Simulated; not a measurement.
# The 1T-HfS2 bilayer (AA) between two gates, part 2 of 3

How do the bands of the 1T-HfS2 bilayer (AA) follow a displacement field between two gates?

Plane-wave DFT, PBE-D3(BJ), built-in PAW.

So far. Step 2 (Relaxation): The lattice constant a goes from 3.640 to 3.612 Å.

## (3) Gated layer, displacement field 0

The slab is cut off from its images along the normal. Two sheets of opposite charge stand for the gates, so the stack stays neutral in a displacement field; barriers ahead of the sheets keep electrons from leaking to them. The uncharged case sets the zero.

The cell differs from the one that the last finished run ended in (c 49.824 → 48.109 Å).

input.yaml reads:

```yaml
crystal:
  lattice:
    - [3.6117830919, 0.0, 0.0]
    - [-1.805891546, 3.1278959106, 0.0]
    - [0.0, 0.0, 48.1093374792]
  atoms:
    - { symbol: S, position: [0.6666666667, 0.3333333333, 0.4094839179] }
    - { symbol: Hf, position: [0.0, 0.0, 0.4397904011] }
    - { symbol: S, position: [0.3333333333, 0.6666666667, 0.4700327492] }
    - { symbol: S, position: [0.6666666667, 0.3333333333, 0.5299672508] }
    - { symbol: Hf, position: [0.0, 0.0, 0.5602095989] }
    - { symbol: S, position: [0.3333333333, 0.6666666667, 0.5905160821] }
  periodic: [true, true, false]
  symmetry: { detect: true }
kpoints:
  mp_grid: { grid: [24, 24, 1] }
  band_path:
    path: [[0, 0, 0], [0.5, 0, 0], [0.33333333, 0.33333333, 0], [0, 0, 0]]
    npoints: 16
hamiltonian:
  xc: pbe
  dispersion: d3bj
scf:
  occupations: { method: fermi_dirac, width: 0.02585 }
  convergence: { dr2_threshold: 1.0e-10 }
output:
  forces: true
  eigenvalues: true
  dos: { projected: true, e_range: [-3, 3], de: 0.01 }
  write_potential: true
  write_density: true
  volumetric_format: npy
  elf: true
external_charges:
  - { charge: 0, barrier: 10, axis: 3, height: 31.409, sigma: 0.25 }
  - { charge: 0, barrier: 10, axis: 3, height: 16.7, sigma: 0.25 }
```

Run with:

```sh
dft run input.yaml --threads 4 --pin off --max-ram 6144MiB --backend cpu --events-out ev --progress --plain --runs-dir out
```

Numbers of over 12 decimals in the logs are rounded to 6 here.

What it wrote:

```text
[...]
Crystal: 6 atoms, lattice volume = 543.505 Å³
Basis set: ecut = 420 eV, 10481 PW (Γ), exchange–correlation on 50×50×648 points (8 copies of the dense FFT grid, shifted against one another)
Bands: 46, of which v1, the nominal top of the filled ones, is band 38 counted from 1 (37 counted from 0)
Symmetry: 6 space group operations
k-points: 61 of 576 (time reversal used)
[...]
SCF iter   1: F=—  HF=-35062.020728 eV  |F-HF|=—  |Δ(HF+E_count)|=         —  Δρ=8.02e-4  dr2=8.19e-3  ethr=1.77e-3  ⟨swp⟩=15.2  Hψ=19769  notcnv=0  defer=18
[...]
SCF iter  13: F=-35062.022299 eV  HF=-35062.022299 eV  |F-HF|=2.04e-10  |Δ(HF+E_count)|=  1.31e-10  Δρ=5.69e-8  dr2=2.18e-11  ethr=1.00e-12  ⟨swp⟩=20.6  Hψ=26357  notcnv=0
SCF 1 converged in 13 iterations: F = -35062.022299 eV  dr2 = 2.18e-11
[...]
NSCF: frozen V_eff on 49 k-points
WARN: The output density's exchange-correlation potential varies sharply where the density is thin. Do not read a vacuum level from v_tot or v_xc, or from such a field of the output density. On a cell that repeats whose density bears no net charge and no dipole along the vacuum's axis use v_es (v_loc + v_h of the components); under efield.dipole_correction with no amplitude use v_es + v_field, which holds any externa [...]
SCF converged after 13 iterations
Free energy (F): -35062.022299 eV
[...]
Internal energy: -35062.022299 eV  (E = F + TS)
E sigma→0 (E₀):  -35062.022299 eV
Fermi energy:    -5.714456 eV
[...]
--- Forces (eV/Å), atoms and charges each counted from 1 ---
  atom   1  S     -0.00000000    -0.00000000     0.01730759
  atom   2  Hf     0.00000000     0.00000000     0.00321099
  atom   3  S      0.00000000     0.00000000     0.00075857
  atom   4  S     -0.00000000    -0.00000000    -0.00075925
  atom   5  Hf    -0.00000000    -0.00000000    -0.00321224
  atom   6  S      0.00000000     0.00000000    -0.01732484
  external charge   1     0.00000000     0.00000000     0.01853005
  external charge   2     0.00000000     0.00000000    -0.01851019
  max |Σ_I F_I| component, the external charges' with the atoms': 6.82e-7 eV/Å
--- Band table (eV; the first three rows and the last of 61) ---
  k-point 0: bands = [... 34 lower, -6.3482, -6.3482, -6.2637, -6.2637, -4.2469, -4.2469, -4.2199, -4.2199, ... 4 higher]
  k-point 1: bands = [... 34 lower, -6.4769, -6.4075, -6.4069, -6.3179, -4.2293, -4.1988, -4.1778, -4.1490, ... 4 higher]
  k-point 2: bands = [... 34 lower, -6.7790, -6.5586, -6.5370, -6.4595, -4.2272, -4.1942, -3.9925, -3.9646, ... 4 higher]
  k-point 60: bands = [... 34 lower, -8.3002, -8.1086, -8.1086, -7.9771, -3.5159, -3.4084, -2.7935, -2.7935, ... 4 higher]
```

It took 73 s on 4 threads of Arm Neoverse V2, shared host; peak memory 1.7 GiB.

This step gave:

| Quantity | Value |
| --- | --- |
| gap on the k-mesh | 1.127 eV |
| gap along the path | 1.127 eV |
| smallest direct gap along the path | 2.008 eV |
| gap, the smaller of path and mesh | 1.127 eV |
| potential beyond the upper barrier and gate, less the barrier, from the Fermi level | 5.714 eV |

Running mean over a fixed 2.5 Å (it still follows the layers) of the planar mean; beyond a gate it holds the 10 eV model barrier. The electron's electrostatic potential energy less the Fermi level by z:

z (Å), electron's electrostatic potential energy less the Fermi level (eV) and a bar from the least value:
```
        4       15.7 ##############################
        6       15.7 ##############################
        8       15.7 ##############################
       10       15.7 ##############################
       12       15.7 ##############################
       14       15.7 ##############################
       16       13.5 ###########################
       18        4.8 ################
       20       -5.4 ##
       22       -7.0 
       24        1.3 ###########
       26       -6.5 #
       28       -6.0 #
       30        4.3 ###############
       32       13.1 ##########################
       34       15.7 ##############################
       36       15.7 ##############################
       38       15.7 ##############################
       40       15.7 ##############################
       42       15.7 ##############################
       44       15.7 ##############################
```

The density of states has structure finer than the step of the table below, so its rows give means over 0.2 eV, whole bins alone (the curve runs from -3 to 2.57 eV). Peaks (eV: height): -2.94: 19.9, -2.71: 14.7, -2.47: 7.25, -1.63: 8.42, -1.27: 7.26, -0.79: 8.76, 1.53: 5.99.

The density of states by energy, zero at the Fermi level of the run, which the smearing sets inside the gap; means over each step:

energy (eV), density of states (states/eV a cell) and a bar:
```
     -2.8        9.2 ##############################
     -2.6        5.4 #################
     -2.4        4.2 ##############
     -2.2        4.7 ###############
     -2.0        5.4 #################
     -1.8        6.2 ####################
     -1.6        6.6 #####################
     -1.4        4.4 ##############
     -1.2        3.7 ############
     -1.0        2.1 #######
     -0.8        2.4 ########
     -0.6        0.3 #
     -0.4        0.0 
     -0.2        0.0 
      0.0        0.0 
      0.2        0.0 
      0.4        0.0 
      0.6        0.7 ##
      0.8        2.2 #######
      1.0        2.4 ########
      1.2        2.7 #########
      1.4        3.4 ###########
      1.6        4.6 ###############
      1.8        3.1 ##########
      2.0        2.9 #########
      2.2        2.6 #########
      2.4        2.6 #########
```

Projected DOS per atom over height of the atomic layer and energy from the Fermi level. Layers: S Hf S S Hf S from below.

Values in states/eV, 22 rows by 6 columns, each cell a mean:
```
0.18 0.98 0.18 0.18 0.98 0.18
0.14 0.99 0.14 0.14 0.99 0.14
0.14 1.11 0.14 0.14 1.11 0.14
0.17 1.46 0.17 0.17 1.46 0.17
0.18 1.57 0.18 0.18 1.57 0.18
0.15 0.98 0.15 0.15 0.98 0.15
0.13 0.84 0.13 0.13 0.84 0.13
0.09 0.55 0.08 0.08 0.55 0.09
0.00 0.00 0.00 0.00 0.00 0.00
0.00 0.00 0.00 0.00 0.00 0.00
0.00 0.00 0.00 0.00 0.00 0.00
0.00 0.00 0.00 0.00 0.00 0.00
0.07 0.01 0.07 0.07 0.01 0.07
0.58 0.06 0.56 0.56 0.06 0.58
0.54 0.09 0.55 0.55 0.09 0.54
1.06 0.18 1.08 1.08 0.18 1.06
1.44 0.29 1.42 1.42 0.29 1.44
1.32 0.30 1.26 1.26 0.30 1.32
1.29 0.30 1.09 1.09 0.30 1.29
0.73 0.35 0.83 0.83 0.35 0.73
1.44 0.68 1.21 1.21 0.68 1.44
1.89 1.37 1.87 1.87 1.37 1.89
```
Columns: height of the atomic layer (Å) from 19.7 to 28.4 (not evenly spaced); rows upwards: energy from the Fermi level (eV) from -2.98 to 2.57.

The electronic bands at the labelled points (eV, zero at the Fermi level of the run, which the smearing sets inside the gap):

| point | band 35 | band 36 | band 37 | band 38 | band 39 | band 40 | band 41 | band 42 |
| --- | --- | --- | --- | --- | --- | --- | --- | --- |
| Γ | -0.63 | -0.63 | -0.55 | -0.55 | 1.47 | 1.47 | 1.49 | 1.49 |
| halfway | -1.55 | -1.43 | -1.33 | -0.97 | 1.03 | 1.07 | 2.75 | 2.79 |
| M | -2.20 | -1.72 | -1.61 | -1.56 | 0.58 | 0.65 | 3.60 | 3.61 |
| halfway | -2.65 | -2.41 | -2.10 | -1.83 | 1.41 | 1.56 | 3.34 | 3.36 |
| K | -2.59 | -2.39 | -2.39 | -2.26 | 2.20 | 2.31 | 2.92 | 2.92 |
| halfway | -2.19 | -2.16 | -1.27 | -1.14 | 1.74 | 1.85 | 1.99 | 2.18 |
| Γ | -0.63 | -0.63 | -0.55 | -0.55 | 1.47 | 1.47 | 1.49 | 1.49 |

ELF in the ca plane at fractional y = 0.000, with atoms of Hf within 0.2 Å of it. It is the smooth field of the valence electrons, not physical close to the nuclei.

Ten even steps from '0' (0.00) to '9' (0.83), each cell a mean:
```
00000000000000000001017999610100000101799961
00000000000000000123323676323320002332377632
00000000000000001467863111368751015776311236
00000000000000013689986313689972027998631368
00000000000000014789997424799972037999732479
00000000000000013578985212589862026898521258
00000000000000001246642343246531013564234324
00000000000000000012115998511110001211599841
00000000000000000000017999710000000001799971
```
Columns run along c (16.0 Å, from fractional 0.26 to 0.59 of the cell), rows up along a (3.6 Å). Atoms in or near the plane, at fractional coordinates: Hf at (0.44, 0.00), Hf at (0.56, 0.00).

Valence density in the ca plane at fractional y = 0.000, with atoms of Hf within 0.2 Å of it. It is the smooth field of the valence electrons, not physical close to the nuclei.

Ten steps, logarithmic in the rise over the least value, from '0' (0 e/Å³) to '9' (30 e/Å³), each cell a mean:
```
00000000000000000000015898510000000001589851
00000000000000000000012565210000000001356521
00000000000000000001111121111100000111112111
00000000000000000001111101111100000111110111
00000000000000000011111101111100001111110111
00000000000000000001111111111100000111111111
00000000000000000000111333111000000011133311
00000000000000000000014776410000000001477631
00000000000000000000015998510000000002599851
```
Columns run along c (16.0 Å, from fractional 0.26 to 0.59 of the cell), rows up along a (3.6 Å). Atoms in or near the plane, at fractional coordinates: Hf at (0.44, 0.00), Hf at (0.56, 0.00).

Electrostatic potential energy in the ca plane at fractional y = 0.000, with atoms of Hf within 0.2 Å of it. With pseudopotentials it is smooth inside the atoms' cores, unlike the true potential.

Ten even steps from '0' (-46 eV) to '9' (10 eV), each cell a mean:
```
99999999999988888877751000157778887765100025
99999999999988888877764111467778887776411246
99999999999988888877776555677778887776655567
99999999999988888777677777776777877767777777
99999999999988888777677777766777877767777776
99999999999988888877776666677778877777666667
99999999999988888877765434567778887776533456
99999999999988888877752000367778887775200036
99999999999988888877650000157778887764000015
```
Columns run along c (16.0 Å, from fractional 0.26 to 0.59 of the cell; values clipped at the 3rd and 97th percentile), rows up along a (3.6 Å). Atoms in or near the plane, at fractional coordinates: Hf at (0.44, 0.00), Hf at (0.56, 0.00).

The gap, the smaller of path and mesh, is 1.127 eV.

## (4) Gated layer, displacement field 1.81 V/nm

input.yaml: that of step 3 with these lines changed.

```diff
@@ -28,3 +28,2 @@
   eigenvalues: true
-  dos: { projected: true, e_range: [-3, 3], de: 0.01 }
   write_potential: true
@@ -32,5 +31,6 @@
   volumetric_format: npy
-  elf: true
 external_charges:
   - { charge: 0, barrier: 10, axis: 3, height: 31.409, sigma: 0.25 }
+  - { charge: -0.011297, axis: 3, height: 32.909, sigma: 0.42 }
   - { charge: 0, barrier: 10, axis: 3, height: 16.7, sigma: 0.25 }
+  - { charge: 0.011297, axis: 3, height: 15.2, sigma: 0.42 }
```

What it wrote:

```text
[...]
Crystal: 6 atoms, lattice volume = 543.505 Å³
Basis set: ecut = 420 eV, 10481 PW (Γ), exchange–correlation on 50×50×648 points (8 copies of the dense FFT grid, shifted against one another)
Bands: 46, of which v1, the nominal top of the filled ones, is band 38 counted from 1 (37 counted from 0)
Symmetry: 6 space group operations
k-points: 61 of 576 (time reversal used)
[...]
SCF iter   1: F=—  HF=-35063.769516 eV  |F-HF|=—  |Δ(HF+E_count)|=         —  Δρ=2.64e-2  dr2=6.00e0  ethr=3.10e-3  ⟨swp⟩=15.0  Hψ=20004  notcnv=0  defer=1
[...]
SCF iter  16: F=-35062.014302 eV  HF=-35062.014302 eV  |F-HF|=5.82e-11  |Δ(HF+E_count)|=  5.09e-11  Δρ=3.87e-8  dr2=3.32e-11  ethr=1.00e-12  ⟨swp⟩=10.0  Hψ=18958  notcnv=0
SCF 1 converged in 16 iterations: F = -35062.014302 eV  dr2 = 3.32e-11
[...]
SCF converged after 16 iterations
Free energy (F): -35062.014302 eV
[...]
Internal energy: -35062.014302 eV  (E = F + TS)
E sigma→0 (E₀):  -35062.014302 eV
Fermi energy:    -5.716277 eV
[...]
--- Forces (eV/Å), atoms and charges each counted from 1 ---
  atom   1  S     -0.00000000    -0.00000000    -0.01893505
  atom   2  Hf     0.00000000     0.00000000     0.07198816
  atom   3  S      0.00000000     0.00000000    -0.03048476
  atom   4  S     -0.00000000    -0.00000000    -0.03387821
  atom   5  Hf     0.00000000     0.00000000     0.06596672
  atom   6  S      0.00000000     0.00000000    -0.05189007
  external charge   1     0.00000000     0.00000000     0.01719650
  external charge   2     0.00000000     0.00000000    -0.00102238
  external charge   3     0.00000000     0.00000000    -0.01996078
  external charge   4     0.00000000     0.00000000     0.00102168
  max |Σ_I F_I| component, the external charges' with the atoms': 1.80e-6 eV/Å
--- Band table (eV; the first three rows and the last of 61) ---
  k-point 0: bands = [... 34 lower, -6.4113, -6.4113, -6.2030, -6.2030, -4.3295, -4.3295, -4.1395, -4.1395, ... 4 higher]
  k-point 1: bands = [... 34 lower, -6.5338, -6.4690, -6.3448, -6.2587, -4.3104, -4.2597, -4.1199, -4.0693, ... 4 higher]
  k-point 2: bands = [... 34 lower, -6.7311, -6.6174, -6.5262, -6.4030, -4.3073, -4.1162, -4.0748, -3.8845, ... 4 higher]
  k-point 60: bands = [... 34 lower, -8.3158, -8.1004, -8.0446, -7.9522, -3.5716, -3.3549, -2.8407, -2.8178, ... 4 higher]
```

Wall time 82 s (4 threads); peak memory 1.5 GiB.

This step gave:

```yaml
gap_on_the_k_mesh: 1.002 eV
gap_along_the_path: 1.002 eV
smallest_direct_gap_along_the_path: 1.874 eV
gap_the_smaller_of_path_and_mesh: 1.002 eV
potential_beyond_the_upper_barrier_and_gate_less_the_barrier_from_the_fermi_level: 6.467 eV
```

The electronic bands at the labelled points (eV, zero at the Fermi level of the run, which the smearing sets inside the gap):

| point | band 35 | band 36 | band 37 | band 38 | band 39 | band 40 | band 41 | band 42 |
| --- | --- | --- | --- | --- | --- | --- | --- | --- |
| Γ | -0.69 | -0.69 | -0.49 | -0.49 | 1.39 | 1.39 | 1.58 | 1.58 |
| halfway | -1.60 | -1.38 | -1.35 | -0.95 | 0.96 | 1.15 | 2.68 | 2.87 |
| M | -2.21 | -1.76 | -1.60 | -1.52 | 0.52 | 0.72 | 3.51 | 3.61 |
| halfway | -2.68 | -2.38 | -2.13 | -1.80 | 1.36 | 1.60 | 3.26 | 3.30 |
| K | -2.60 | -2.38 | -2.33 | -2.24 | 2.14 | 2.36 | 2.88 | 2.90 |
| halfway | -2.27 | -2.08 | -1.32 | -1.09 | 1.69 | 1.88 | 1.98 | 2.21 |
| Γ | -0.69 | -0.69 | -0.49 | -0.49 | 1.39 | 1.39 | 1.58 | 1.58 |

Force by atom:

| atom | x (eV/Å) | y (eV/Å) | z (eV/Å) | size |
| --- | --- | --- | --- | --- |
| S1 | 0.0000 | 0.0000 | -0.0189 | 0.0189 |
| Hf2 | 0.0000 | 0.0000 | 0.0720 | 0.0720 |
| S3 | 0.0000 | 0.0000 | -0.0305 | 0.0305 |
| S4 | 0.0000 | 0.0000 | -0.0339 | 0.0339 |
| Hf5 | 0.0000 | 0.0000 | 0.0660 | 0.0660 |
| S6 | 0.0000 | 0.0000 | -0.0519 | 0.0519 |

The gap, the smaller of path and mesh, is 1.002 eV.

## (5) Gated layer, displacement field -1.81 V/nm

input.yaml: that of step 4 with these lines changed.

```diff
@@ -33,4 +33,4 @@
   - { charge: 0, barrier: 10, axis: 3, height: 31.409, sigma: 0.25 }
-  - { charge: -0.011297, axis: 3, height: 32.909, sigma: 0.42 }
+  - { charge: 0.011297, axis: 3, height: 32.909, sigma: 0.42 }
   - { charge: 0, barrier: 10, axis: 3, height: 16.7, sigma: 0.25 }
-  - { charge: 0.011297, axis: 3, height: 15.2, sigma: 0.42 }
+  - { charge: -0.011297, axis: 3, height: 15.2, sigma: 0.42 }
```

What it wrote:

```text
[...]
Crystal: 6 atoms, lattice volume = 543.505 Å³
Basis set: ecut = 420 eV, 10481 PW (Γ), exchange–correlation on 50×50×648 points (8 copies of the dense FFT grid, shifted against one another)
Bands: 46, of which v1, the nominal top of the filled ones, is band 38 counted from 1 (37 counted from 0)
Symmetry: 6 space group operations
k-points: 61 of 576 (time reversal used)
[...]
--- Band table (eV; the first three rows and the last of 61) ---
  k-point 0: bands = [... 34 lower, -6.4113, -6.4113, -6.2031, -6.2031, -4.3295, -4.3295, -4.1395, -4.1395, ... 4 higher]
  k-point 1: bands = [... 34 lower, -6.5338, -6.4691, -6.3448, -6.2588, -4.3105, -4.2597, -4.1199, -4.0694, ... 4 higher]
  k-point 2: bands = [... 34 lower, -6.7311, -6.6175, -6.5262, -6.4030, -4.3074, -4.1163, -4.0749, -3.8846, ... 4 higher]
  k-point 60: bands = [... 34 lower, -8.3158, -8.1004, -8.0446, -7.9523, -3.5717, -3.3550, -2.8408, -2.8178, ... 4 higher]
[key lines of the parts left out:]
SCF converged after 16 iterations
Free energy (F): -35062.014301 eV
Fermi energy:    -5.716338 eV
```

The job ended after 78 s (4 threads; peak memory 1.5 GiB; 5.1 min of CPU time).

Electronic bands along the path, in eV, zero at the Fermi level of the run, which the smearing sets inside the gap:

(Unchanged from step 4.)

The gap, the smaller of path and mesh, is 1.002 eV.

## (6) Gated layer, displacement field 3.62 V/nm

input.yaml: that of step 5 with these lines changed.

```diff
@@ -33,4 +33,4 @@
   - { charge: 0, barrier: 10, axis: 3, height: 31.409, sigma: 0.25 }
-  - { charge: 0.011297, axis: 3, height: 32.909, sigma: 0.42 }
+  - { charge: -0.022595, axis: 3, height: 32.909, sigma: 0.42 }
   - { charge: 0, barrier: 10, axis: 3, height: 16.7, sigma: 0.25 }
-  - { charge: -0.011297, axis: 3, height: 15.2, sigma: 0.42 }
+  - { charge: 0.022595, axis: 3, height: 15.2, sigma: 0.42 }
```

What it wrote:

```text
[...]
Crystal: 6 atoms, lattice volume = 543.505 Å³
Basis set: ecut = 420 eV, 10481 PW (Γ), exchange–correlation on 50×50×648 points (8 copies of the dense FFT grid, shifted against one another)
Bands: 46, of which v1, the nominal top of the filled ones, is band 38 counted from 1 (37 counted from 0)
Symmetry: 6 space group operations
k-points: 61 of 576 (time reversal used)
[...]
--- Band table (eV; the first three rows and the last of 61) ---
  k-point 0: bands = [... 34 lower, -6.5051, -6.5051, -6.1164, -6.1164, -4.4257, -4.4257, -4.0499, -4.0499, ... 4 higher]
  k-point 1: bands = [... 34 lower, -6.5735, -6.5623, -6.2586, -6.1726, -4.4066, -4.3559, -4.0304, -3.9798, ... 4 higher]
  k-point 2: bands = [... 34 lower, -6.7097, -6.6549, -6.4954, -6.3178, -4.4035, -4.1711, -4.0270, -3.7949, ... 4 higher]
  k-point 60: bands = [... 34 lower, -8.3663, -8.0547, -7.9473, -7.8937, -3.6618, -3.2715, -2.9192, -2.8927, ... 4 higher]
[key lines of the parts left out:]
SCF converged after 16 iterations
Free energy (F): -35061.990318 eV
Fermi energy:    -5.719522 eV
```

The job ended after 79 s (4 threads; peak memory 1.5 GiB).

Electronic bands along the path, in eV, zero at the Fermi level of the run, which the smearing sets inside the gap:

| point | band 35 | band 36 | band 37 | band 38 | band 39 | band 40 | band 41 | band 42 |
| --- | --- | --- | --- | --- | --- | --- | --- | --- |
| Γ | -0.79 | -0.79 | -0.40 | -0.40 | 1.29 | 1.29 | 1.67 | 1.67 |
| halfway | -1.69 | -1.41 | -1.29 | -0.90 | 0.87 | 1.24 | 2.58 | 2.89 |
| M | -2.24 | -1.85 | -1.56 | -1.44 | 0.43 | 0.81 | 3.42 | 3.52 |
| halfway | -2.65 | -2.31 | -2.18 | -1.74 | 1.28 | 1.68 | 3.16 | 3.21 |
| K | -2.65 | -2.34 | -2.23 | -2.17 | 2.06 | 2.45 | 2.80 | 2.83 |
| halfway | -2.34 | -1.99 | -1.40 | -1.00 | 1.60 | 1.84 | 2.02 | 2.29 |
| Γ | -0.79 | -0.79 | -0.40 | -0.40 | 1.29 | 1.29 | 1.67 | 1.67 |

The gap, the smaller of path and mesh, is 0.822 eV.

(Part 2 of 3 ends here.)

[Logs are printed without paths, hosts, clocks, repeated set-up lines and the standing remarks that a program may print on its own settings, such as how far it seeks lower states.]

[Hosts, paths, dates, database ids (printed as entryN), source tags and the programs' standing remarks are cut or masked in the printed files.]

[Maps of the electrostatic potential energy from the program leave out the sawtooth potential of an applied field or a dipole correction, so their vacuum need not be flat; planar profiles and work functions include it.]
